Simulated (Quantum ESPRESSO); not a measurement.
# Ti K ELNES/XANES of TiO2 (Anatase, I4_1/amd) from DFT

Aim: the near-edge shape at the Ti K edge of TiO2 (Anatase, I4_1/amd), and what the core hole does to it.

Calculated with Quantum ESPRESSO 7.5; X-ray absorption near-edge structure, plane-wave PAW PBE, one-electron final states by a Lanczos continued fraction.

## (1) Starting point

Symmetry: I4_1/amd, No. 141, tetragonal system. Conventional cell: a = 3.784 Å, b = 3.784 Å, c = 9.515 Å, α = 90.00°, β = 90.00°, γ = 90.00°. Nearest to Ti lie 6 O at 1.93 to 1.98 Å. Nearest to O lie 3 Ti at 1.93 to 1.98 Å. Farther neighbours and most contacts between anions are not listed.

## (2) The field without a hole

A plain self-consistent run shows whether there is a gap, which decides the set-up of the core-hole run.

The PAW data sets are made with ld1.x, with reconstruction data.

scf.in reads:

```
&control
   calculation='scf', prefix='x', pseudo_dir='../pp', outdir='tmp', tprnfor=.true.
/
&system
   ibrav=0, nat=6, ntyp=3, nbnd=20
   ecutwfc=47, ecutrho=360
   occupations='smearing', smearing='mv', degauss=0.015
/
&electrons
   conv_thr=6.0e-08, electron_maxstep=120
   mixing_beta=0.5
/
ATOMIC_SPECIES
Ti3 1.0 Ti.pbe-nx-kjpaw.UPF
Ti 1.0 Ti.pbe-nx-kjpaw.UPF
O 1.0 O.pbe-n-kjpaw.UPF
CELL_PARAMETERS angstrom
  -1.89210000 1.89210000 4.75730000
  1.89210000 -1.89210000 4.75730000
  1.89210000 1.89210000 -4.75730000
ATOMIC_POSITIONS crystal
Ti3  0.75000000 0.25000000 0.50000000
Ti   0.00000000 0.00000000 0.00000000
O    0.79190000 0.79190000 0.00000000
O    0.54190000 0.04190000 0.50000000
O    0.95810000 0.45810000 0.50000000
O    0.20810000 0.20810000 0.00000000
K_POINTS automatic
10 10 10 0 0 0
```

On the command line:

```console
$ OMP_NUM_THREADS=1 mpirun --oversubscribe --bind-to none -np 8 pw.x -nk 8 -in scf.in > scf.out
```

Log:

```text
     [... banner and references ...]
using ibrav=0 with symmetry is DISCOURAGED, use correct ibrav instead

     G-vector sticks info
     --------------------

     Using Slab Decomposition

     bravais-lattice index     =            0
     lattice parameter (alat)  =      10.3145  a.u.
     unit-cell volume          =     459.7326 (a.u.)^3
     number of atoms/cell      =            6
     number of atomic types    =            3
     number of electrons       =        32.00
     number of Kohn-Sham states=           20
     kinetic-energy cutoff     =      47.0000  Ry
     charge density cutoff     =     360.0000  Ry
     scf convergence threshold =      6.0E-08
     mixing beta               =       0.5000
     number of iterations used =            8  plain     mixing
     Exchange-correlation= SLA  PW   PBX  PBC
                           (   1   4   3   4   0   0   0)

     celldm(1)=  10.314510  celldm(2)=   0.000000  celldm(3)=   0.000000
     celldm(4)=   0.000000  celldm(5)=   0.000000  celldm(6)=   0.000000

     crystal axes: (cart. coord. in units of alat)
               a(1) = (  -0.346653   0.346653   0.871587 )
               a(2) = (   0.346653  -0.346653   0.871587 )
               a(3) = (   0.346653   0.346653  -0.871587 )

     reciprocal axes: (cart. coord. in units 2 pi/alat)
               b(1) = (  0.000000  1.442367  0.573666 )
               b(2) = (  1.442367  0.000000  0.573666 )
               b(3) = (  1.442367  1.442367  0.000000 )

     PseudoPot. #1 for Ti:     Pseudo is Projector augmented-wave + core cor, Zval =  4.0

     PseudoPot. #2 for Ti:     Pseudo is Projector augmented-wave + core cor, Zval =  4.0

     ../pp/O.pbe-n-kjpaw.UPF
     Pseudo is Projector augmented-wave + core cor, Zval =  6.0
     Shape of augmentation charge: PSQ
     Using radial grid of 1095 points,  4 beta functions with:
                l(1) =   0
                l(2) =   0
                l(3) =   1
                l(4) =   1
     Q(r) pseudized with 0 coefficients

     atomic species   valence    mass     pseudopotential
     Ti3               4.00     1.00000     Ti( 1.00)
     Ti                4.00     1.00000     Ti( 1.00)
     O                 6.00     1.00000     O ( 1.00)

      8 Sym. Ops. (no inversion) found

   Cartesian axes

     site n.     atom                  positions (alat units)
         1        Ti3    tau(   1) = (   0.0000000   0.3466525   0.4357936  )
         2        Ti     tau(   2) = (   0.0000000   0.0000000   0.0000000  )
         3        O      tau(   3) = (   0.0000000  -0.0000000   1.3804197  )
         4        O      tau(   4) = (  -0.0000000   0.3466525   0.0730390  )
         5        O      tau(   5) = (   0.0000000   0.3466525   0.7985481  )
         6        O      tau(   6) = (  -0.0000000   0.0000000   0.3627546  )

     number of k points=   102  Marzari-Vanderbilt smearing, width (Ry)=  0.0150

     Number of k-points >= 100: set verbosity='high' to print them.

     Dense  grid:    53139 G-vectors     FFT dimensions: (  64,  64,  64)

     Smooth grid:    20087 G-vectors     FFT dimensions: (  45,  45,  45)

     Initial potential from superposition of free atoms

     starting charge      31.9970, renormalised to      32.0000
     Starting wfcs are   34 randomized atomic wfcs
     Checking if some PAW data can be deallocated...

     per-process dynamical memory:    66.8 Mb

     Self-consistent Calculation

     iteration #  1     ecut=    47.00 Ry     beta= 0.50
     Davidson diagonalization with overlap
     ethr =  1.00E-02,  avg # of iterations =  2.0

     total energy              =    -341.34315562 Ry
     estimated scf accuracy    <       2.66027924 Ry

     iteration #  2     ecut=    47.00 Ry     beta= 0.50
     Davidson diagonalization with overlap
     ethr =  8.31E-03,  avg # of iterations =  3.9

     total energy              =    -341.54797162 Ry
     estimated scf accuracy    <       3.78844376 Ry

     iteration #  3     ecut=    47.00 Ry     beta= 0.50
     Davidson diagonalization with overlap
     ethr =  8.31E-03,  avg # of iterations =  1.1

     total energy              =    -342.47475784 Ry
     estimated scf accuracy    <       0.04918295 Ry

     iteration #  4     ecut=    47.00 Ry     beta= 0.50
     Davidson diagonalization with overlap
     ethr =  1.54E-04,  avg # of iterations =  8.8

     total energy              =    -342.54858416 Ry
     estimated scf accuracy    <       0.09903940 Ry

     iteration #  5     ecut=    47.00 Ry     beta= 0.50
     Davidson diagonalization with overlap
     ethr =  1.54E-04,  avg # of iterations =  2.7

     total energy              =    -342.55623838 Ry
     estimated scf accuracy    <       0.00889264 Ry

[...]
c_bands:  2 eigenvalues not converged
     c_bands:  1 eigenvalues not converged
     c_bands:  2 eigenvalues not converged
     c_bands:  3 eigenvalues not converged
[...]
c_bands:  1 eigenvalues not converged
[...]
c_bands:  1 eigenvalues not converged
     c_bands:  1 eigenvalues not converged
[...]
total energy              =    -342.56553354 Ry
[...]
iteration # 22     ecut=    47.00 Ry     beta= 0.50
     Davidson diagonalization with overlap
     ethr =  2.67E-10,  avg # of iterations =  2.7

     total energy              =    -342.56553354 Ry
     estimated scf accuracy    <       0.00000011 Ry

     iteration # 23     ecut=    47.00 Ry     beta= 0.50
     Davidson diagonalization with overlap
     ethr =  2.67E-10,  avg # of iterations =  1.3

     total energy              =    -342.56553352 Ry
     estimated scf accuracy    <       0.00000009 Ry

     iteration # 24     ecut=    47.00 Ry     beta= 0.50
     Davidson diagonalization with overlap
     ethr =  2.67E-10,  avg # of iterations =  2.0

     End of self-consistent calculation

     Number of k-points >= 100: set verbosity='high' to print the bands.

     the Fermi energy is     5.5997 ev

!    total energy              =    -342.56553351 Ry
     total all-electron energy =     -4018.017785 Ry
     estimated scf accuracy    <       0.00000003 Ry
     smearing contrib. (-TS)   =       0.00000000 Ry
     internal energy E=F+TS    =    -342.56553351 Ry

     The total energy is F=E-TS. E is the sum of the following terms:
     one-electron contribution =     -39.21963769 Ry
     hartree contribution      =      41.89107518 Ry
     xc contribution           =     -70.89013188 Ry
     ewald contribution        =    -108.31724828 Ry
     one-center paw contrib.   =    -166.02959084 Ry

     convergence has been achieved in  24 iterations

     Forces acting on atoms (cartesian axes, Ry/au):

     atom    1 type  1   force =     0.00000000   -0.00000000   -0.00000000
     atom    2 type  2   force =     0.00000000    0.00000000   -0.00000000
     atom    3 type  3   force =     0.00000000    0.00000000   -0.00901814
     atom    4 type  3   force =    -0.00000000   -0.00000000   -0.00901837
     atom    5 type  3   force =     0.00000000    0.00000000    0.00901837
     atom    6 type  3   force =    -0.00000000   -0.00000000    0.00901814

     Total force =     0.018037     Total SCF correction =     0.000060

     XML data file, charge density, pseudopotentials, collected wavefunctions

=------------------------------------------------------------------------------=
   JOB DONE.
=------------------------------------------------------------------------------=
```

Wall time 71 s (8 MPI ranks of Arm Neoverse V1, shared host); peak memory 0.13 GiB.

Absorbing atoms carry a label of their own (element plus a letter or digit), as the spectrum program needs them as separate species.

The mesh shows a gap of 2.03 eV, so the hole is first treated in a charged cell, without the excited electron.

## (3) Spectrum without a core hole, Ti atom 1

This cheap baseline ignores the attraction of the hole: it shows the absorber's empty states as they are in the ground state.

The absorber has 4 O at 1.93 Å and 2 O at 1.98 Å (distorted octahedral, site symmetry -4m2).

xspectra.in reads:

```
&input_xspectra
   calculation='xanes_dipole', edge='K'
   prefix='x', outdir='tmp', xiabs=1, xe0=5.6632
   xonly_plot=.false., x_save_file='xanes.sav'
   xniter=3000, xcheck_conv=20, xerror=0.005
   xcoordcrys=.false., xepsilon(1)=1, xepsilon(2)=0, xepsilon(3)=0
/
&plot
   xnepoint=352, xemin=-10, xemax=45, terminator=.true., cut_occ_states=.true.
   xgamma=0.47
/
&pseudos
   filecore='../Ti.wfc'
/
&cut_occ
   cut_desmooth=0.1, cut_stepl=0.05, cut_stepu=0.05, cut_ierror=1e-5
/
7 7 7 0 0 0
```

On the command line:

```console
$ OMP_NUM_THREADS=1 mpirun --oversubscribe --bind-to none -np 8 xspectra.x -nk 8 -in xspectra.in > xspectra.out
```

Log:

```text
     [... banner and references ...]
Reading input_file

     calculation: xanes_dipole

     xepsilon  [cartesian coordinates]:   1.000000   0.000000   0.000000

     xonly_plot: FALSE
        => complete calculation: Lanczos + spectrum plot

     filecore (core-wavefunction file): ../Ti.wfc

     main plot parameters:
        cut_occ_states: TRUE
        gamma_mode:  constant
        -> using xgamma [eV]:  0.47
        xemin [eV]: -10.00
        xemax [eV]:  45.00
        xnepoint:  352
        xe0 [eV]:   5.663200 (energy zero read in input file)

[...]
Results of STEP 1 successfully written in x_save_file
     x_save_file name:
     ->  xanes.sav
     x_save_file version:  2

     ... End STEP 1 ...

     ... Begin STEP 2 ...

     The spectrum is calculated using the following parameters:
        xe0 [eV]:    5.6632
        the occupied states are elimintate from the spectrum
        xemin [eV]: -10.00
        xemax [eV]:  45.00
        xnepoint:  352
        constant broadening parameter [eV]:    0.470
        Core level energy [eV]:  -4966.
         (from electron binding energy of neutral atoms in X-ray data booklet)

     Cross-section successfully written in xanes.dat

     ... End STEP 2 ...

                                END JOB XSpectra
```

Elapsed: 1.7 min, on 8 MPI ranks; peak memory 0.11 GiB.

The Ti K spectrum, Ti atom 1, no core hole (energy from the lowest empty level; intensity scaled to a mean of 1 over the first 20 eV; the points at xe0, where the cut of filled states can leave a spike, are interpolated; polarised curves are means over the symmetry-equivalent atoms):

| E (eV) | isotropic | ε ⊥ c | ε ∥ c |
| --- | --- | --- | --- |
| -2.0 | 0.03 | 0.03 | 0.03 |
| -1.0 | 0.04 | 0.05 | 0.04 |
| 0.0 | 0.08 | 0.09 | 0.05 |
| 1.0 | 0.27 | 0.32 | 0.16 |
| 2.0 | 0.30 | 0.36 | 0.18 |
| 3.0 | 0.20 | 0.21 | 0.19 |
| 4.0 | 0.36 | 0.35 | 0.37 |
| 5.0 | 0.30 | 0.26 | 0.38 |
| 6.0 | 0.14 | 0.12 | 0.19 |
| 7.0 | 0.14 | 0.12 | 0.19 |
| 8.0 | 0.20 | 0.17 | 0.27 |
| 9.0 | 0.31 | 0.29 | 0.35 |
| 10.0 | 0.46 | 0.49 | 0.40 |
| 11.0 | 0.47 | 0.49 | 0.44 |
| 12.0 | 0.55 | 0.53 | 0.60 |
| 13.0 | 0.97 | 0.93 | 1.06 |
| 14.0 | 1.07 | 1.16 | 0.90 |
| 15.0 | 2.01 | 2.39 | 1.26 |
| 16.0 | 2.77 | 2.84 | 2.61 |
| 17.0 | 3.24 | 2.47 | 4.79 |
| 18.0 | 2.54 | 2.32 | 2.98 |
| 19.0 | 2.45 | 2.62 | 2.12 |
| 20.0 | 2.58 | 2.72 | 2.31 |
| 21.0 | 2.51 | 2.43 | 2.67 |
| 22.0 | 2.29 | 1.95 | 2.97 |
| 23.0 | 2.10 | 2.06 | 2.17 |
| 24.0 | 2.50 | 2.63 | 2.24 |
| 25.0 | 2.58 | 2.46 | 2.81 |
| 26.0 | 1.98 | 1.88 | 2.18 |
| 27.0 | 2.02 | 1.96 | 2.14 |
| 28.0 | 2.10 | 2.01 | 2.28 |
| 29.0 | 2.06 | 2.13 | 1.92 |
| 30.0 | 2.21 | 2.38 | 1.89 |
| 31.0 | 1.97 | 1.98 | 1.95 |
| 32.0 | 2.29 | 2.39 | 2.09 |

Main maxima below 30 eV (height): 1.5 eV (0.37), 4.3 eV (0.37), 17.0 eV (3.25), 20.3 eV (2.66), 24.6 eV (2.66), 28.2 eV (2.11) and 29.7 eV (2.23). A K edge sees empty p states. The first eV above the zero hold little dipole weight, as the lowest empty bands are of d character; the main edge, of 4p character, rises through 0.6 near 12 eV above the zero.

## (4) Another broadening

The final state's lifetime shortens with energy, so measured features broaden above the edge; the saved Lanczos coefficients are redrawn with a width that grows.

xspectra_plot.in reads:

```
&input_xspectra
   calculation='xanes_dipole', edge='K'
   prefix='x', outdir='tmp', xiabs=1, xe0=5.6632
   xonly_plot=.true., x_save_file='xanes.sav'
   xniter=3000, xcheck_conv=20, xerror=0.005
   xcoordcrys=.false., xepsilon(1)=1, xepsilon(2)=0, xepsilon(3)=0
/
&plot
   xnepoint=352, xemin=-10, xemax=45, terminator=.true., cut_occ_states=.true.
   gamma_mode='variable', gamma_energy(1)=4, gamma_energy(2)=25, gamma_value(1)=0.47, gamma_value(2)=4
/
&pseudos
   filecore='../Ti.wfc'
/
&cut_occ
   cut_desmooth=0.1, cut_stepl=0.05, cut_stepu=0.05, cut_ierror=1e-5
/
7 7 7 0 0 0
```

On the command line:

```console
$ OMP_NUM_THREADS=1 xspectra.x -in xspectra_plot.in > xspectra_plot.out
```

Log:

```text
     [... banner and references ...]
Reading input_file
     -------------------------------------------------------------------------

     calculation: xanes_dipole

     xonly_plot: TRUE
        => only the spectrum plot

     main plot parameters:
        cut_occ_states: TRUE
        gamma_mode:  variable
        -> first, constant up to point ( 4.00, 0.47) [eV]
        -> then, linear up to point (25.00, 4.00) [eV]
        -> finally, constant up to xemax
        xemin [eV]: -10.00
        xemax [eV]:  45.00
        xnepoint:  352
[...]
xemin [eV]: -10.00
        xemax [eV]:  45.00
        xnepoint:  352
        energy-dependent broadening parameter:
         -> first, constant up to point ( 4.00, 0.47) [eV]
         -> then, linear up to point (25.00, 4.00) [eV]
         -> finally, constant up to xemax
        Core level energy [eV]:  -4966.
         (from electron binding energy of neutral atoms in X-ray data booklet)

     Cross-section successfully written in xanes.dat

     -------------------------------------------------------------------------
                                END JOB XSpectra
     -------------------------------------------------------------------------
[key lines of the parts left out:]
Fermi level [eV]:   4.6503
```

Elapsed: 7.9 s, on 1 MPI rank; peak memory 0.05 GiB.

With a Lorentzian half width 0.47 eV up to 4 eV, rising linearly to 4 eV at 25 eV (counted from xe0, 1.0 eV below the zero used here), the maxima are 1.5 eV (0.41), 4.2 eV (0.39) and 18.4 eV (2.30).

## (5) Supercell without a hole, the energy reference

The photon energy needs a difference of total energies, so the cell and mesh of the coming hole run are first run without a hole.

scf.in reads:

```
&control
   calculation='scf', prefix='x', pseudo_dir='../pp', outdir='tmp', tprnfor=.true.
/
&system
   ibrav=0, nat=12, ntyp=2, nbnd=36
   ecutwfc=47, ecutrho=360
   occupations='fixed'
/
&electrons
   conv_thr=1.2e-07, electron_maxstep=120
   mixing_beta=0.5
/
ATOMIC_SPECIES
Ti 1.0 Ti.pbe-nx-kjpaw.UPF
O 1.0 O.pbe-n-kjpaw.UPF
CELL_PARAMETERS angstrom
  3.78420000 -3.78420000 0.00000000
  3.78420000 3.78420000 0.00000000
  -1.89210000 1.89210000 4.75730000
ATOMIC_POSITIONS crystal
Ti   0.00000000 0.25000000 0.50000000
Ti   0.50000000 0.75000000 0.50000000
Ti   0.00000000 0.00000000 0.00000000
Ti   0.50000000 0.50000000 0.00000000
O    0.79190000 0.00000000 0.58380000
O    0.29190000 0.50000000 0.58380000
O    0.79190000 0.25000000 0.08380000
O    0.29190000 0.75000000 0.08380000
O    0.20810000 0.25000000 0.91620000
O    0.70810000 0.75000000 0.91620000
O    0.20810000 0.00000000 0.41620000
O    0.70810000 0.50000000 0.41620000
K_POINTS automatic
4 4 4 0 0 0
```

On the command line:

```console
$ OMP_NUM_THREADS=1 mpirun --oversubscribe --bind-to none -np 8 pw.x -nk 8 -in scf.in > scf.out
```

Log:

```text
     [... banner and references ...]
[banner, memory and clock lines left out]
Found identity + (  0.5000  0.5000  0.0000) symmetry
     This is a supercell, fractional translations are disabled
     using ibrav=0 with symmetry is DISCOURAGED, use correct ibrav instead

     G-vector sticks info

     bravais-lattice index     =            0
     lattice parameter (alat)  =      10.1132  a.u.
     unit-cell volume          =     919.4652 (a.u.)^3
     number of atoms/cell      =           12
[...]
Forces acting on atoms (cartesian axes, Ry/au):

     atom    1 type  1   force =    -0.00001875   -0.00001875    0.00000000
     atom    2 type  1   force =     0.00001875    0.00001875   -0.00000000
     atom    3 type  1   force =     0.00000000    0.00000000    0.00000000
[...]
atom   11 type  2   force =     0.00000000    0.00000000    0.00900874
     atom   12 type  2   force =     0.00000000    0.00000000    0.00900795

     Total force =     0.025479     Total SCF correction =     0.000242

     XML data file, charge density, pseudopotentials, collected wavefunctions
[key lines of the parts left out:]
!    total energy              =    -685.13101813 Ry
convergence has been achieved in  24 iterations
```

Run time: 61 s. Hardware: 8 MPI ranks; peak memory 0.17 GiB; 8.1 min of CPU time.

Reference energy: -109335.833 eV with the cores included.

[end of part 1 of 5]

[Banner, clock and machine lines of the logs are left out without a mark of their own.]

[Logs are printed without paths, hosts, clocks, repeated set-up lines and the standing remarks that a program may print on its own settings, such as how far it seeks lower states.]

[Hosts, paths, dates, database ids (printed as entryN), source tags and the programs' standing remarks are cut or masked in the printed files.]

[Lists of maxima count a maximum above −3 eV only where it reaches 4 % of the highest in the window and stands out from its surroundings by 2 % of it (1.5 % where it reaches 55 %); shoulders and weaker maxima are passed over, and of the rest the first, up to two pre-edge ones and the few strongest are named.]
